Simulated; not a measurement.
# 2H-MoSTe monolayer in a perpendicular field, part 2 of 2

What dipole does a perpendicular field induce in the 2H-MoSTe monolayer, and does the gap follow? A positive field points along +c.

Plane-wave DFT, PBE-D3(BJ), built-in PAW.

So far. Step 2 (Relaxing the slab): The lattice constant a goes from 3.365 to 3.327 Å.

## Step 3: Atoms held, field 0

A sawtooth potential applies the field, turning back in the middle of the vacuum. With the dipole correction the typed value is the field outside the slab. The induced dipole is small, so the SCF threshold is tight.

The cell differs from the one that the last finished run ended in (c 37.999 → 21.390 Å).

input.yaml reads:

```yaml
crystal:
  lattice:
    - [3.3270891873, 0.0, 0.0]
    - [-1.6635445937, 2.8813437569, 0.0]
    - [0.0, 0.0, 21.3899196795]
  atoms:
    - { symbol: Te, position: [0.3333333333, 0.6666666667, 0.4207589432] }
    - { symbol: Mo, position: [0.0, 0.0, 0.5100926349] }
    - { symbol: S, position: [0.3333333333, 0.6666666667, 0.5792410568] }
kpoints:
  mp_grid: { grid: [18, 18, 1] }
  band_path:
    path: [[0, 0, 0], [0.5, 0, 0], [0.33333333, 0.33333333, 0], [0, 0, 0]]
    npoints: 16
hamiltonian:
  xc: pbe
  dispersion: d3bj
scf:
  occupations: { method: fermi_dirac, width: 0.02585 }
  convergence: { dr2_threshold: 1.0e-10 }
efield:
  axis: 3
  dipole_correction: true
  ramp_position: 0.97
  ramp_width: 0.06
  amplitude: 0
output:
  dos: { projected: true, e_range: [-6, 5] }
  write_potential: true
  write_density: true
  volumetric_format: npy
  elf: true
```

Command:

```bash
dft run input.yaml --threads 2 --pin off --max-ram 3072MiB --backend cpu --events-out ev --progress --plain --runs-dir out
```

Numbers of over 12 decimals in the logs are rounded to 6 here.

Log:

```text
[...]
Crystal: 3 atoms, lattice volume = 205.054 Å³
Basis set: ecut = 420 eV, 4031 PW (Γ)
Bands: 22, of which v1, the nominal top of the filled ones, is band 18 counted from 1 (17 counted from 0)
Symmetry: 6 space group operations
[...]
k-points: 37 of 324 (time reversal used)
[...]
SCF iter   1: F=—  HF=-12840.638896 eV  |F-HF|=—  |Δ(HF+E_count)|=         —  Δρ=3.29e-3  dr2=2.99e-2  ethr=1.77e-3  p=-0.074 e·Å  D=-6.54e-2 V/Å  ΔV_dip=1.40 eV  dr2_dipole=2.75e-3  V_vac-E_F(+/−)=5.38/3.98 eV  ⟨swp⟩=10.3  Hψ=5056  notcnv=0
efield: sawtooth ramp at fractional position 0.9700 (set: `efield.ramp_position`, or a place that a band, a saddle search or an elastic batch's reference lends), width 0.0600; the density the first Hamiltonian is built on has a dipole p = -0.074 e·Å; the dipole correction subtracts the counter field D = -6.54e-2 V/Å, which shifts the + side's vacuum level by +1.40 eV against the − side's; the planar-averaged density in the ramp window peaks in size at 2.3e-5 e/Å³
[...]
SCF iter   2: F=—  HF=-12840.686721 eV  |F-HF|=—  |Δ(HF+E_count)|=   4.78e-2  Δρ=4.46e-3  dr2=4.87e-1  ethr=8.31e-5  p=-0.035 e·Å  D=-3.06e-2 V/Å  ΔV_dip=0.65 eV  dr2_dipole=1.32e-1  V_vac-E_F(+/−)=5.05/4.39 eV  ⟨swp⟩=4.5  Hψ=2254  notcnv=0
[...]
SCF iter  11: F=-12840.641249 eV  HF=-12840.641249 eV  |F-HF|=6.73e-11  |Δ(HF+E_count)|=   2.35e-9  Δρ=1.22e-7  dr2=5.30e-11  ethr=1.00e-12  p=-0.079 e·Å  D=-6.97e-2 V/Å  ΔV_dip=1.49 eV  dr2_dipole=2.73e-13  V_vac-E_F(+/−)=5.33/3.84 eV  ⟨swp⟩=4.8  Hψ=2629  notcnv=0
SCF 1 converged in 11 iterations: F = -12840.641249 eV  dr2 = 5.30e-11
[...]
NSCF: frozen V_eff on 49 k-points
efield: sawtooth ramp at fractional position 0.9700 (kept from the solve that this one continues, or follows in the run), width 0.0600; the density the first Hamiltonian is built on has a dipole p = -0.079 e·Å; the dipole correction subtracts the counter field D = -6.97e-2 V/Å, which shifts the + side's vacuum level by +1.49 eV against the − side's; the planar-averaged density in the ramp window peaks in size at 2.8e-6 e/Å³
WARN: The output density's exchange-correlation potential varies sharply where the density is thin. Do not read a vacuum level from v_tot or v_xc, or from such a field of the output density. On a cell that repeats whose density bears no net charge and no dipole along the vacuum's axis use v_es (v_loc + v_h of the components); under efield.dipole_correction with no amplitude use v_es + v_field, which holds any externa [...]
SCF converged after 11 iterations
Free energy (F): -12840.641249 eV
[...]
Internal energy: -12840.641249 eV  (E = F + TS)
E sigma→0 (E₀):  -12840.641249 eV
Fermi energy:    0.666690 eV
Dipole field:    D = -0.069725 V/Å  (p = -0.079013 e·Å, saw-weighted, corrected)
Work function:   Φ+ = 5.3342 eV   Φ− = 3.8428 eV
Levels:          The Fermi level and band energies are counted from a zero that moves with the ramp; work functions are not
[...]
--- Band table (eV; the first three rows and the last of 37) ---
  k-point 0: bands = [... 14 lower, -2.5015, -0.8317, -0.8317, 0.0907, 2.6988, 2.6988, 3.8284, 3.8284]
  k-point 1: bands = [... 14 lower, -2.3772, -0.9022, -0.8730, 0.0858, 2.6274, 2.7287, 3.4863, 3.7578]
  k-point 2: bands = [... 14 lower, -2.3245, -1.0985, -0.9682, 0.0335, 2.4784, 2.7634, 2.8232, 3.6163]
  k-point 36: bands = [... 14 lower, -3.3264, -3.0681, -2.0085, -0.2316, 1.2812, 2.2423, 3.0041, 4.3615]
```

Elapsed: 14 s, on 2 threads of Arm Neoverse V2, shared host; peak memory 0.5 GiB; 27 s of CPU time.

In the SCF lines HF is the Harris–Foulkes energy and dr2 the Hartree energy of the density residual, in eV; the loop may stop once dr2 is under the threshold and the program's other checks hold. Hψ counts applications of the Hamiltonian.

Numbers from this step:

```
gap on the k-mesh                  : 1.169 eV
dipole along the normal            : -0.07901 e·Å
gap along the path                 : 1.150 eV
smallest direct gap along the path : 1.513 eV
step between the vacuum levels     : 1.491 eV
ionisation energy, upper face      : 5.910 eV
electron affinity, upper face      : 4.761 eV
ionisation energy, lower face      : 4.419 eV
gap, the smaller of path and mesh  : 1.150 eV
```

Running mean over a fixed 2.5 Å (it still follows the layers) of the planar mean; the ramp of the sawtooth is left out. Table of electron's electrostatic potential energy less the Fermi level by z:

```csv
z (Å),electron's electrostatic potential energy less the Fermi level (eV)
3.0,3.84
3.5,3.84
4.0,3.84
4.5,3.84
5.0,3.84
5.5,3.82
6.0,3.76
6.5,3.52
7.0,2.52
7.5,0.904
8.0,-0.178
8.5,-1.90
9.0,-3.61
9.5,-5.95
10.0,-8.28
10.5,-9.90
11.0,-10.4
11.5,-10.6
12.0,-8.40
12.5,-4.41
13.0,-1.40
13.5,1.12
14.0,3.52
14.5,4.91
15.0,5.25
15.5,5.32
16.0,5.33
16.5,5.33
17.0,5.33
17.5,5.33
18.0,5.33
```

The density of states has structure finer than the step of the table below, so its rows give means over 0.2 eV, whole bins alone (the curve runs from -6 to 2.57 eV). Peaks (eV: height): -5.45: 12.0, -4.37: 21.2, -2.99: 6.37, -2.64: 8.17, -1.12: 8.38, 0.78: 7.18, 1.36: 7.18.

Table of density of states by energy, zero at the Fermi level of the run, which the smearing sets inside the gap; means over each step:

energy (eV), density of states (states/eV a cell) and a bar:
```
     -5.8        2.0 #########
     -5.6        1.6 #######
     -5.4        5.6 ##########################
     -5.2        1.5 #######
     -5.0        0.8 ####
     -4.8        0.9 ####
     -4.6        1.8 ########
     -4.4        6.6 ##############################
     -4.2        2.3 ##########
     -4.0        1.5 #######
     -3.8        4.3 ###################
     -3.6        3.9 ##################
     -3.4        2.4 ###########
     -3.2        2.7 ############
     -3.0        2.0 #########
     -2.8        0.7 ###
     -2.6        4.2 ###################
     -2.4        3.3 ###############
     -2.2        3.1 ##############
     -2.0        1.5 #######
     -1.8        2.5 ###########
     -1.6        2.2 ##########
     -1.4        0.5 ##
     -1.2        2.8 #############
     -1.0        5.2 ########################
     -0.8        0.8 ####
     -0.6        0.6 ###
     -0.4        0.0 
     -0.2        0.0 
      0.0        0.0 
      0.2        0.0 
      0.4        0.0 
      0.6        1.3 ######
      0.8        4.4 ####################
      1.0        2.3 ###########
      1.2        2.0 #########
      1.4        4.4 ####################
      1.6        2.8 #############
      1.8        2.0 #########
      2.0        3.4 ###############
      2.2        3.5 ################
      2.4        1.5 #######
```

Projected DOS per atom over height of the atomic layer and energy from the Fermi level. Layers: Te Mo S from below.

Ten even steps from '0' (0.00 states/eV) to '9' (2.25 states/eV), each cell a mean:
```
152
164
271
281
391
000
000
000
031
393
141
241
634
422
243
255
346
456
112
111
357
321
```
Columns: height of the atomic layer (Å) from 9 to 12.4 (not evenly spaced); rows upwards: energy from the Fermi level (eV) from -5.96 to 2.5.

The electronic bands at the labelled points (eV, zero at the Fermi level of the run, which the smearing sets inside the gap):

```csv
point,band 15,band 16,band 17,band 18,band 19,band 20,band 21,band 22
Γ,-3.17,-1.50,-1.50,-0.58,2.03,2.03,3.16,3.16
halfway,-3.21,-2.41,-1.65,-1.21,0.82,1.64,2.10,3.04
M,-3.60,-2.65,-1.33,-1.11,1.15,1.25,2.63,3.25
halfway,-3.76,-2.97,-2.58,-0.93,0.91,1.63,2.28,3.03
K,-3.99,-3.73,-2.68,-0.90,0.61,1.58,2.34,3.69
halfway,-3.62,-2.33,-2.15,-1.02,0.62,1.38,1.89,3.01
Γ,-3.17,-1.50,-1.50,-0.58,2.03,2.03,3.16,3.16
```

Valence density in the ca plane at fractional y = 0.667, with atoms of Te and S within 0.2 Å of it. It is the smooth field of the valence electrons, not physical close to the nuclei.

Ten steps, logarithmic in the rise over the least value, from '0' (0 e/Å³) to '9' (14 e/Å³), each cell a mean:
```
00000000000011222223332211000000000000000000
00000000000001112223332111000000000000000000
00000000000012222222322222100000000000000000
00000000000123454322223343210000000000000000
00000000000135886322224444320000000000000000
00000000000237998422234424421000000000000000
00000000000236997422234434421000000000000000
00000000000124665322223444310000000000000000
00000000000112333222222332100000000000000000
```
Columns run along c (16.0 Å, from fractional 0.17 to 0.92 of the cell), rows up along a (3.3 Å). Atoms in or near the plane, at fractional coordinates: Te at (0.42, 0.33), S at (0.58, 0.33).

ELF in the ca plane at fractional y = 0.667, with atoms of Te and S within 0.2 Å of it. It is the smooth field of the valence electrons, not physical close to the nuclei.

Ten even steps from '0' (0.00) to '9' (0.93), each cell a mean:
```
00000000000000001234442123213321000000000000
00000000000000000123332123212210000000000000
00000000000000124555554222235654310000000000
00000000000001367764455422378888752100000000
00000000000013688741135422586589985200000000
00000000000024788620014422672069986310000000
00000000000014788630024422674279986310000000
00000000000012578753345422488899874100000000
00000000000000246765555322257877531000000000
```
Columns run along c (16.0 Å, from fractional 0.09 to 0.84 of the cell), rows up along a (3.3 Å). Atoms in or near the plane, at fractional coordinates: Te at (0.42, 0.33), S at (0.58, 0.33).

Electrostatic potential energy in the ca plane at fractional y = 0.667, with atoms of Te and S within 0.2 Å of it. With pseudopotentials it is smooth inside the atoms' cores, unlike the true potential.

Ten even steps from '0' (-25 eV) to '9' (6 eV), each cell a mean:
```
99999999999999999887787643578899999999999999
99999999999999999988887643478999999999999999
99999999999999999876677755677889999999999999
99999999999999998632336777764347999999999999
99999999999999998448853788730004899999999999
99999999999999997379982688710002899999999999
99999999999999997369972688710003899999999999
99999999999999998525524777751026999999999999
99999999999999999753357766676678999999999999
```
Columns run along c (16.0 Å, from fractional 0.09 to 0.84 of the cell; values clipped at the 3rd and 97th percentile), rows up along a (3.3 Å). Atoms in or near the plane, at fractional coordinates: Te at (0.42, 0.33), S at (0.58, 0.33).

The gap is 1.15 eV, with the valence edge 5.91 eV and the conduction edge 4.76 eV under the upper vacuum level. Spin-orbit coupling, left out in this run, matters for the bands of elements this heavy.

## Step 4: Atoms held, field 0.1 V/Å

input.yaml, as its differences from that of step 3:

```diff
@@ -25,5 +25,4 @@
   ramp_width: 0.06
-  amplitude: 0
+  amplitude: 0.1
 output:
-  dos: { projected: true, e_range: [-6, 5] }
   write_potential: true
@@ -31,2 +30 @@
   volumetric_format: npy
-  elf: true
```

Log:

```text
[...]
Crystal: 3 atoms, lattice volume = 205.054 Å³
Basis set: ecut = 420 eV, 4031 PW (Γ)
Bands: 22, of which v1, the nominal top of the filled ones, is band 18 counted from 1 (17 counted from 0)
Symmetry: 6 space group operations
[...]
k-points: 37 of 324 (time reversal used)
[...]
--- Band table (eV; the first three rows and the last of 37) ---
  k-point 0: bands = [... 14 lower, -2.5261, -0.8472, -0.8472, 0.0885, 2.6893, 2.6893, 3.6325, 3.8072]
  k-point 1: bands = [... 14 lower, -2.3980, -0.9185, -0.8886, 0.0832, 2.6185, 2.7192, 3.4486, 3.7346]
  k-point 2: bands = [... 14 lower, -2.3442, -1.1173, -0.9842, 0.0297, 2.4684, 2.7536, 2.8014, 3.5954]
  k-point 36: bands = [... 14 lower, -3.3396, -3.0779, -2.0231, -0.2483, 1.2656, 2.2265, 2.9875, 4.3437]
[key lines of the parts left out:]
SCF converged after 14 iterations
Free energy (F): -12840.634866 eV
Fermi energy:    0.655324 eV
Dipole field:    D = -0.042939 V/Å  (p = -0.048659 e·Å, saw-weighted, corrected)
```

The job ended after 15 s (2 threads; peak memory 0.49 GiB).

The dipole is -0.0487 e·Å, 0.0304 e·Å from its value without field, and the gap 1.132 eV.

## Step 5: Atoms held, field -0.1 V/Å

input.yaml, as its differences from that of step 4:

```diff
@@ -25,3 +25,3 @@
   ramp_width: 0.06
-  amplitude: 0.1
+  amplitude: -0.1
 output:
```

Log:

```text
[...]
Crystal: 3 atoms, lattice volume = 205.054 Å³
Basis set: ecut = 420 eV, 4031 PW (Γ)
Bands: 22, of which v1, the nominal top of the filled ones, is band 18 counted from 1 (17 counted from 0)
Symmetry: 6 space group operations
[...]
k-points: 37 of 324 (time reversal used)
[...]
--- Band table (eV; the first three rows and the last of 37) ---
  k-point 0: bands = [... 14 lower, -2.4779, -0.8172, -0.8172, 0.0920, 2.7074, 2.7074, 3.8487, 3.8487]
  k-point 1: bands = [... 14 lower, -2.3573, -0.8869, -0.8583, 0.0874, 2.6353, 2.7372, 3.5131, 3.7782]
  k-point 2: bands = [... 14 lower, -2.3058, -1.0808, -0.9531, 0.0362, 2.4869, 2.7723, 2.8436, 3.6363]
  k-point 36: bands = [... 14 lower, -3.3144, -3.0593, -1.9946, -0.2159, 1.2958, 2.2571, 3.0197, 4.3784]
[key lines of the parts left out:]
SCF converged after 14 iterations
Free energy (F): -12840.650667 eV
Fermi energy:    0.676975 eV
Dipole field:    D = -0.096493 V/Å  (p = -0.109346 e·Å, saw-weighted, corrected)
```

It took 14 s on 2 threads; peak memory 0.49 GiB.

The dipole is -0.109 e·Å, -0.0303 e·Å from its value without field, and the gap 1.167 eV.

## Step 6: Response, atoms held

This step: plane-wave DFT, PBE-D3(BJ), built-in PAW; response to a field along the normal, atoms held.

The dipoles give the slope, and the difference of two potentials shows where the field is screened.

This step gave:

| Quantity | Value |
| --- | --- |
| equivalent conductor thickness p/(ε₀AE) | 5.728 Å |
| distance between the outer atoms | 3.390 Å |

The dipole of the cell by applied field:

```csv
applied field (V/Å),dipole of the cell (e·Å)
-0.1000,-0.109
0.0000,-0.0790
0.1000,-0.0487
```

Local field over the applied field, running mean. From the potentials at -0.1 and 0.1 V/Å; running mean over 2.5 Å. Local field over applied field against z:

```csv
z (Å),local field over applied field
4.5,0.997
5.0,0.991
5.5,0.975
6.0,0.934
6.5,0.849
7.0,0.706
7.5,0.536
8.0,0.362
8.5,0.203
9.0,0.0911
9.5,0.0475
10.0,0.0346
10.5,0.0304
11.0,0.0395
11.5,0.0630
12.0,0.106
12.5,0.209
13.0,0.366
13.5,0.541
14.0,0.710
14.5,0.853
15.0,0.939
15.5,0.977
16.0,0.992
16.5,0.997
17.0,0.999
```

Electrons, planar mean, per unit field. Induced electron density against z:

```csv
z (Å),induced electron density (e/Å³ per V/Å)
4.5,1.4e-5
5.0,4.2e-5
5.5,1.2e-4
6.0,3.3e-4
6.5,8.2e-4
7.0,0.00186
7.5,0.00325
8.0,0.00294
8.5,7.5e-4
9.0,6.9e-4
9.5,4.2e-4
10.0,-6.3e-4
10.5,-3.9e-4
11.0,5.4e-4
11.5,1.0e-4
12.0,-7.1e-4
12.5,-8.4e-4
13.0,-0.00272
13.5,-0.00342
14.0,-0.00189
14.5,-7.8e-4
15.0,-2.9e-4
15.5,-1.0e-4
16.0,-3.5e-5
16.5,-1.2e-5
17.0,-3.8e-6
```

The smaller of the gaps on the path and on the k-mesh, counted as 0 under 0.03 eV. Table of gap by applied field:

```csv
applied field (V/Å),gap (eV)
-0.1000,1.17
0.0000,1.15
0.1000,1.13
```

By hand: between -0.1 and 0.1 V/Å the dipole changes by 0.06069 e·Å, a slope of 0.3034 e·Å²/V. A perfect conductor of thickness t has p = ε₀AEt, so t = 180.95 × 0.3034 / 9.586 = 5.73 Å (e/ε₀ = 180.95 V·Å, A in Å²).

The induced dipole is that of a conductor 5.73 Å thick.

## Step 7: Outcome

```json
{"gap without field": "1.15 eV", "ionisation energy, upper face": "5.91 eV", "electron affinity, upper face": "4.76 eV", "step between the vacuum levels": "1.49 eV", "equivalent conductor thickness, atoms held": "5.73 Å"}
```

The induced dipole equals that of a perfect conductor 5.73 Å thick, while the outer atoms lie 3.39 Å apart; an out-of-plane ε follows only once a thickness t is chosen, by 1 − 1/ε = 5.73 Å / t. The two faces differ: the vacuum level above lies 1.49 eV higher than the one below. The gap goes from 1.15 eV to 1.17 eV at -0.1 V/Å. Semilocal functionals give gaps that are too small, and excitons are not included. Spin-orbit coupling is left out, which matters for the bands of elements this heavy.

[Logs are printed without paths, hosts, clocks, repeated set-up lines and the standing remarks that a program may print on its own settings, such as how far it seeks lower states.]

[Hosts, paths, dates, database ids (printed as entryN), source tags and the programs' standing remarks are cut or masked in the printed files.]

[Maps of the electrostatic potential energy from the program leave out the sawtooth potential of an applied field or a dipole correction, so their vacuum need not be flat; planar profiles and work functions include it.]

[The density of states shown here was stored with 400 of the rows of the run's finer table, so its peaks can read low, often by over a quarter, or be missed, and its means over a window can be off by a tenth or more.]
